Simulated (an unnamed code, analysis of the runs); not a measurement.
# Scatterers in a linear Ag chain, part 2 of 2

Aim: how strongly do single defects scatter electrons in this chain?

unnamed code; DFT PBEsol, plane waves, PAW; relaxation of a chain's period (the session's first sound run).

So far, conductance of the junction (G₀): step 5 (transmission, 12 atoms, spin none, defect one Ag replaced …) 0.374.

## (7) Relaxing the junction, 14 atoms, spin collinear, defect OO set into the chain

This step: DFT PBEsol, plane waves, PAW; relaxation of a junction in a chain, ends held (unnamed code).

System of this step: linear Ag chain, OO set into the chain. The cell holds 14 atoms: 12 Ag and 2 O. Cell: a = 7.500 Å, b = 7.500 Å, c = 33.762 Å, α = 90.0°, β = 90.0°, γ = 90.0°. Regions: held atoms, 7 atoms (7 Ag); free atoms, 7 atoms (5 Ag and 2 O). Vacuum lies along a and b. The structure's axis is c.

7 atoms at the defect are free to relax, while 7 stay where the perfect chain has them, so that the ends still repeat as a lead.

input.yaml reads:

```yaml
crystal:
  lattice:
    - [7.5, 0.0, 0.0]
    - [0.0, 7.5, 0.0]
    - [0.0, 0.0, 33.7617076455]
  atoms:
    - { symbol: Ag, position: [0.5, 0.5, 0.0] }
    - { symbol: Ag, position: [0.5, 0.5, 0.076886187] }
    - { symbol: Ag, position: [0.5, 0.5, 0.153772374] }
    - { symbol: Ag, position: [0.5, 0.5, 0.230658561] }
    - { symbol: Ag, position: [0.5, 0.5, 0.307544748] }
    - { symbol: Ag, position: [0.5, 0.5, 0.384430935] }
    - { symbol: Ag, position: [0.5, 0.5, 0.461317123] }
    - { symbol: Ag, position: [0.5, 0.5, 0.615569065] }
    - { symbol: Ag, position: [0.5, 0.5, 0.692455252] }
    - { symbol: Ag, position: [0.5, 0.5, 0.769341439] }
    - { symbol: Ag, position: [0.5, 0.5, 0.846227626] }
    - { symbol: Ag, position: [0.5, 0.5, 0.923113813] }
    - { symbol: O, position: [0.52, 0.5, 0.520689119], spin: 0.3 }
    - { symbol: O, position: [0.48, 0.5, 0.559194281], spin: 0.3 }
magnetization:
  spin_polarized: true
kpoints:
  mp_grid: { grid: [1, 1, 2] }
scf:
  occupations: { method: fermi_dirac, width: 0.05 }
hamiltonian:
  xc: pbesol
relax:
  constraints: [{ sites: [0, 1, 2, 3, 9, 10, 11] }]
  f_tol: 0.03
  max_steps: 40
```

Started as:

```console
$ dft run input.yaml --threads 4 --pin off --max-ram 8192MiB --backend cpu --events-out ev --progress --plain --runs-dir out
```

The job ended after 2.1 min (4 threads of Intel Xeon 6975P-C (Granite Rapids), shared host; peak memory 4.2 GiB).

Step by step:

```csv
step,energy less that of the first step (eV),largest force component (eV/Å)
1,0.0000,3.7351
2,-0.2722,2.8040
3,-0.7511,0.7650
4,-0.9147,0.6642
5,-0.9821,0.2467
6,-1.0055,0.0740
7,-1.0081,0.0117
8,-1.0085,0.0960
9,-1.0091,0.0093
```

The run keeps the 2 symmetry operations that it works with, so distortions that break them were not tested.

The atoms that moved most (Å):

```csv
atom,dx,dy,dz,length
Ag9,0.697,0.000,-0.005,0.697
Ag6,-0.491,0.000,0.012,0.491
O13,0.422,0.000,0.153,0.449
Ag5,0.332,0.000,0.061,0.338
O14,-0.208,0.000,-0.259,0.332
Ag7,0.147,0.000,-0.030,0.150
Ag8,0.077,0.000,0.028,0.082
```

The relaxed structure:

```cif
data_structure
_symmetry_space_group_name_H-M 'P 1'
_symmetry_Int_Tables_number 1
_cell_length_a 7.5000
_cell_length_b 7.5000
_cell_length_c 33.7617
_cell_angle_alpha 90.000
_cell_angle_beta 90.000
_cell_angle_gamma 90.000
_cell_volume 1899.10
loop_
_atom_site_label
_atom_site_type_symbol
_atom_site_fract_x
_atom_site_fract_y
_atom_site_fract_z
_atom_site_occupancy
Ag1 Ag 0.50000 0.50000 0.00000 1
Ag2 Ag 0.50000 0.50000 0.07689 1
Ag3 Ag 0.50000 0.50000 0.15377 1
Ag4 Ag 0.50000 0.50000 0.23066 1
Ag5 Ag 0.54428 0.50000 0.30934 1
Ag6 Ag 0.43450 0.50000 0.38480 1
Ag7 Ag 0.51962 0.50000 0.46043 1
Ag8 Ag 0.51033 0.50000 0.61641 1
Ag9 Ag 0.59291 0.50000 0.69230 1
Ag10 Ag 0.50000 0.50000 0.76934 1
Ag11 Ag 0.50000 0.50000 0.84623 1
Ag12 Ag 0.50000 0.50000 0.92311 1
O13 O 0.57623 0.50000 0.52522 1
O14 O 0.45221 0.50000 0.55152 1
```

This step gave:

- energy at zero smearing: -91362.7871 eV
- total moment: 1.350 μB
- absolute moment: 1.649 μB

Site moment by atom:

```csv
atom,site moment (μB)
Ag1,0.002
Ag2,0.002
Ag3,0.000
Ag4,0.004
Ag5,-0.001
Ag6,0.010
Ag7,0.026
Ag8,0.026
Ag9,0.011
Ag10,-0.001
Ag11,0.004
Ag12,0.000
O13,0.363
O14,0.363
```

The largest force component on a free atom ends at 0.009 eV/Å, under the limit of 0.03. The first O ends nearest to O at 1.29 Å and Ag at 2.23 Å; its sphere holds +0.36 μB. 2 atoms of the wire itself, hydrogen apart, moved by over 0.45 Å, up to 0.70 Å.

## (8) Transmission, 14 atoms, spin collinear, defect OO set into the chain

This step: DFT PBEsol, plane waves, PAW; transmission of a junction in a chain (unnamed code).

The transmission is computed for this geometry, now with spin, unlike the transmission run before, since moments are present or seeded here.

input.yaml reads:

```yaml
crystal:
  lattice:
    - [7.5, 0.0, 0.0]
    - [0.0, 7.5, 0.0]
    - [0.0, 0.0, 33.7617076455]
  atoms:
    - { symbol: Ag, position: [0.5, 0.5, 0.0] }
    - { symbol: Ag, position: [0.5, 0.5, 0.076886187] }
    - { symbol: Ag, position: [0.5, 0.5, 0.153772374] }
    - { symbol: Ag, position: [0.5, 0.5, 0.230658561] }
    - { symbol: Ag, position: [0.5442790392, 0.5, 0.3093445774] }
    - { symbol: Ag, position: [0.4345030094, 0.5, 0.3847985085] }
    - { symbol: Ag, position: [0.5196171688, 0.5, 0.4604273957] }
    - { symbol: Ag, position: [0.510327107, 0.5, 0.6164105641] }
    - { symbol: Ag, position: [0.5929059565, 0.5, 0.6922954804] }
    - { symbol: Ag, position: [0.5, 0.5, 0.769341439] }
    - { symbol: Ag, position: [0.5, 0.5, 0.846227626] }
    - { symbol: Ag, position: [0.5, 0.5, 0.923113813] }
    - { symbol: O, position: [0.5762318289, 0.5, 0.5252209001], spin: 0.36 }
    - { symbol: O, position: [0.4522085018, 0.5, 0.5515215277], spin: 0.36 }
magnetization:
  spin_polarized: true
kpoints:
  mp_grid: { grid: [1, 1, 4] }
scf:
  occupations: { method: fermi_dirac, width: 0.05 }
hamiltonian:
  xc: pbesol
output:
  transmission:
    e_range: [-2, 2]
    de: 0.035
    kmesh: [1, 1]
    reduced_basis: true
    leads: [[11, 0]]
  dos: { projected: true, e_range: [-4, 3] }
  write_potential: true
  write_density: true
  volumetric_format: npy
```

It took 98 s on 4 threads; peak memory 4.8 GiB; 6 min of CPU time.

Numbers from this step:

```yaml
energy_at_zero_smearing: -91362.7878 eV
total_moment: 1.478 μB
absolute_moment: 1.764 μB
transmission_at_the_energy_nearest_the_fermi_level_spin_up: 0.04164
transmission_at_the_energy_nearest_the_fermi_level_spin_down: 0.6079
channels_at_the_energy_nearest_the_fermi_level_spin_up: 1
channels_at_the_energy_nearest_the_fermi_level_spin_down: 1
step_of_the_lead_s_hamiltonian: 29.2 meV
conductance_of_the_junction: 0.3229 G₀
```

Table of transmission by energy, zero at the Fermi level:

```csv
energy (eV),spin up,spin down
-2.00,0.601,0.672
-1.90,0.0964,0.106
-1.79,0.00331,0.00328
-1.69,1.7e-5,8.4e-6
-1.58,6.3e-8,1.0e-8
-1.48,0,0
-1.37,0,0
-1.23,0,0
-1.12,3.1e-4,0
-1.02,0.0880,0.00340
-0.92,0.616,0.0132
-0.84,0.952,0.0212
-0.81,0.684,0.0265
-0.70,0.221,0.0531
-0.60,0.122,0.115
-0.49,0.0947,0.264
-0.39,0.0832,0.593
-0.28,0.0729,0.961
-0.18,0.0606,0.933
-0.07,0.0485,0.729
-0.01,0.0416,0.608
0.07,0.0360,0.507
0.17,0.0296,0.382
0.28,0.0251,0.281
0.38,0.0219,0.204
0.48,0.0197,0.149
0.59,0.0180,0.111
0.69,0.0167,0.0868
0.80,0.0156,0.0704
0.91,0.0148,0.0594
1.01,0.0142,0.0518
1.11,0.0137,0.0464
1.22,0.0133,0.0426
1.36,0.0130,0.0389
1.47,0.0129,0.0368
1.57,0.0129,0.0351
1.68,0.0129,0.0336
1.78,0.0130,0.0323
1.89,0.0131,0.0311
1.99,0.0132,0.0299
```

Table of open channels of the lead by energy, zero at the Fermi level:

```csv
energy (eV),spin up,spin down
-2.000,3,3
-1.895,3,3
-1.790,3,3
-1.685,1,1
-1.615,1,1
-1.510,0,0
-1.405,0,0
-1.300,0,0
-1.195,0,0
-1.090,1,1
-0.985,1,1
-0.915,1,1
-0.810,1,1
-0.705,1,1
-0.600,1,1
-0.495,1,1
-0.390,1,1
-0.285,1,1
-0.215,1,1
-0.110,1,1
-0.005,1,1
0.100,1,1
0.205,1,1
0.310,1,1
0.415,1,1
0.485,1,1
0.590,1,1
0.695,1,1
0.800,1,1
0.905,1,1
1.010,1,1
1.115,1,1
1.185,1,1
1.290,1,1
1.395,1,1
1.500,1,1
1.605,1,1
1.710,1,1
1.815,1,1
1.885,1,1
```

Projected DOS an atom over height of the atomic layer and energy from the Fermi level. Layers: Ag Ag Ag Ag Ag Ag Ag O O Ag Ag Ag Ag Ag (hydrogen named only where alone); broadened by a Gaussian of 0.15 eV, since few k-points sample the long cell.

Ten even steps from '_' (0.0 states/eV) to '@' (11.8 states/eV), each cell a mean:
```
____________________________
____________________________
____________________________
____________________________
____________________________
____________________________
____________________________
____________________________
____________________________
________....________....____
________________..__________
____________________________
........________________....
::::::::::::..____..::::::::
::::::--::==::____..==::::::
**++==##::%%::____::%%--##==
########****++____++++##**##
--====::##::@@____@@..**::++
........--..++____++::::....
::::::::::::--____--::::::::
::::::....::..____....::::::
......__......______....__..
```
Columns: height of the atomic layer (Å) from 0 to 31.2 (not evenly spaced); rows upwards: energy from the Fermi level (eV) from -3.98 to 1.47.

Site moment by atom:

```csv
atom,site moment (μB)
Ag1,0.004
Ag2,0.004
Ag3,0.002
Ag4,0.006
Ag5,0.001
Ag6,0.013
Ag7,0.027
Ag8,0.027
Ag9,0.014
Ag10,0.001
Ag11,0.006
Ag12,0.002
O13,0.366
O14,0.367
```

The conductance is 0.323 G₀, with 1 spin-up and 1 spin-down channels open in the lead. The lead's Hamiltonian steps by 29.2 meV, which the program calls too much for a lead. The largest term of the program's error estimate is 15 %.

## (9) Landauer integrals, 14 atoms

This step: Landauer integrals over the computed T(E), interpolated linearly between its energies (analysis of the runs above).

This step gave:

```
conductance at 300 K, interpolated from T(E) : 0.3231 G₀
thermopower at 300 K                         : 18.70 μV/K
Lorenz number over L0                        : 1.005
spin polarisation of the transmission        : -87.15 %
```

T(E) held rigid; rough near sharp steps of T(E). The conductance at 300 K by shift of the leads' level:

```csv
shift of the leads' level (eV),conductance at 300 K (G₀)
-1.15,0.00253
-1.00,0.0953
-0.90,0.344
-0.75,0.216
-0.60,0.127
-0.50,0.185
-0.35,0.410
-0.20,0.501
-0.10,0.415
0.05,0.284
0.20,0.191
0.30,0.144
0.45,0.0937
0.60,0.0639
0.70,0.0517
0.85,0.0402
1.00,0.0334
1.10,0.0305
1.25,0.0275
1.40,0.0256
1.50,0.0246
1.65,0.0234
```

T(E) held rigid; rough near sharp steps of T(E). Thermopower at 300 K against shift of the leads' level:

```csv
shift of the leads' level (eV),thermopower at 300 K (μV/K)
-1.15,-330
-1.05,-161
-1.00,-126
-0.90,-43.5
-0.85,5.25
-0.75,56.4
-0.70,42.0
-0.60,-11.1
-0.55,-28.9
-0.45,-41.5
-0.40,-37.5
-0.30,-15.4
-0.25,-2.91
-0.15,13.6
-0.10,16.9
0.00,18.7
0.05,18.9
0.15,19.7
0.20,20.3
0.30,21.1
0.35,21.2
0.45,20.2
0.50,19.3
0.60,17.0
0.65,15.7
0.75,13.0
0.80,11.8
0.90,9.48
0.95,8.47
1.05,6.73
1.10,5.99
1.20,4.75
1.25,4.25
1.35,3.43
1.40,3.11
1.50,2.60
1.55,2.40
1.65,2.10
```

The two levels move by half the bias each and T(E) is held rigid. Table of current from the zero-bias T(E) by bias:

```csv
bias (V),current from the zero-bias T(E) (μA)
0.000,0
0.100,2.51
0.200,5.06
0.300,7.66
0.400,10.3
0.500,13.0
0.600,15.5
0.700,17.8
0.800,19.6
0.900,21.1
1.000,22.3
1.100,23.2
1.200,24.0
1.300,24.7
1.400,25.5
1.500,26.4
1.600,27.6
1.700,29.2
1.800,30.8
1.900,32.0
2.000,32.7
```

The thermopower is 18.7 μV/K. The Lorenz ratio is 1.00, where the Wiedemann-Franz law gives 1. Moving the level by up to 0.1 eV either way gives 17 to 19 μV/K.

## (10) Outcome

| Quantity | Value |
| --- | --- |
| conductance of the perfect wire | 1.000 G₀ |
| conductance, one Ag replaced by K | 0.374 G₀ |
| thermopower, one Ag replaced by K | -1.99 μV/K |
| conductance, OO set into the chain | 0.323 G₀ |
| thermopower, OO set into the chain | 18.7 μV/K |
| spin polarisation of T at the Fermi level, OO set into the chain | -87.2 % |

**Reading.** The lowest conductance comes with OO set into the chain (0.323 G₀) and the highest with one Ag replaced by K (0.374 G₀); the error terms are large enough to blur that order. With one Ag replaced by K, 37 % of the conductance of that run's own lead (1.000 G₀) is left. With OO set into the chain, 32 % of the conductance of that run's own lead (1.000 G₀) is left. Transport is coherent and elastic here: the atoms are frozen, so scattering by vibrations plays no part. With OO set into the chain several atoms of the wire itself moved far in the relaxation, so the changed stretch between the held leads may scatter as well as the defect. No search over magnetic orders was made; another may lie lower. In 2 runs the program finds the step of the lead's Hamiltonian too large, so longer leads may change the transmission. One term of the program's error estimate for a conductance, of a junction or of the perfect wire, reaches 15 % in this session. The lead's cell of one atom keeps the chain straight and evenly spaced; a zigzag or dimerised form may lie lower.

[Logs are printed without paths, hosts, clocks, repeated set-up lines and the standing remarks that a program may print on its own settings, such as how far it seeks lower states.]

[Hosts, paths, dates, database ids (printed as entryN), source tags and the programs' standing remarks are cut or masked in the printed files.]
